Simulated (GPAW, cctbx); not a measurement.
# By hand: from a DFT structure factor to an extinction distance in C

C, Fd-3m (no. 227, origin choice 1), a = 3.5670 Å, b = 3.5670 Å, c = 3.5670 Å, α = 90.00°, β = 90.00°, γ = 90.00°.

| atom | mult. | x | y | z |
| --- | --- | --- | --- | --- |
| C1 | 8 | 1/2 | 0 | 0 |

The cell is fixed at the measured lattice constants.

A DFT run (GPAW, PBE, 700 eV, 13×13×13 k-points, Fermi–Dirac width 0.01 eV) gives the static X-ray structure factor of 111 as 18.611 e for the conventional cell; superposed free atoms give 17.171 e. **Problem.** Find the Fourier component V of the crystal potential and the two-beam extinction distance at 120 kV in both cases, then the holographic phase shift per nanometre.

### 1. Geometry

The cell volume is Ω = 45.38 Å³ and d(111) = 2.0594 Å, so g = 1/d = 0.4856 Å⁻¹.

### 2. The nuclei

Electrons feel nuclei as well as electrons, so the nuclear charges are summed with the same phases.

Phase sums Σ exp(2πi h·x), turned so that the total is real and positive: C +5.657. Then F_Z = 6 × (+5.657) = 33.94 e. The electron term has the same sign for this reflection.

### 3. Mott–Bethe

Poisson's equation, term by term, gives V = (e/4πε₀)(F_Z − F)/(πΩg²), with e/4πε₀ = 14.3996 V Å.

The prefactor is 14.3996 × 2.0594²/(π × 45.38) = 0.42832 V per electron. Free atoms: (33.94 − 17.171) × 0.42832 = 7.183 V. Crystal: (33.94 − 18.611) × 0.42832 = 6.566 V. F changes by +8.39 % and V by -8.6 %: the same 1.44 e is measured against F_Z − F = 16.8 e in place of F = 17.2 e.

### 4. Extinction distance

In the two-beam case ξ = 1/(λU) with U = 2γm₀eV/h², that is ξ = 150.41 V Å²/(γλV).

At 120 kV, λ = 0.03349 Å and γ = 1.2348. Free atoms: ξ = 506 Å. Crystal: ξ = 554 Å. The thickness fringes go as sin²(πt/ξ), so the two patterns slip by a quarter of a period when t|1/ξ₁ − 1/ξ₀| = 1/4, at t ≈ 147 nm. Thermal motion, absorption and many-beam coupling, left out here, change a real pattern.

### 5. Phase shift

A slab run (normal [001], unrelaxed) gives a mean inner potential of 21.15 V; free atoms give 21.88 V. The phase shift is φ = C_E V₀ t, with C_E = (2π/λE)(E + m₀c²)/(E + 2m₀c²).

C_E = 8.638 × 10⁻³ rad/(V nm). The shift is 0.1827 rad/nm in the crystal and 0.1890 rad/nm for free atoms. A sample 50 nm thick gives φ = 9.14 rad; read with the free-atom value it would seem 48.3 nm thick.

### 6. Answer

V(111) is 6.57 V against 7.18 V, and ξ is 554 against 506 Å. The phase shift is 0.183 rad/nm, and free atoms would misjudge a thickness by -3 %. Limits: static atoms, two beams.

Wall times of the underlying runs (C), on shared hosts:

| program | run | level | atoms | k-mesh | cutoff | hardware | wall time |
| --- | --- | --- | --- | --- | --- | --- | --- |
| GPAW | SCF and density | PBE | 2 | 13×13×13 | 700 eV | 4 MPI ranks of Arm Neoverse V1 | 4.8 s |
| cctbx | structure factors | – | – | – | – | 1 thread of Arm Neoverse V1 | 0.23 s |
| GPAW | slab of the crystal | PBE | – | 7×7×1 | 500 eV | 4 MPI ranks of Arm Neoverse V1 | 71 s |

Each time is that of one step. Some steps read the files of earlier runs, which need not all be listed here.
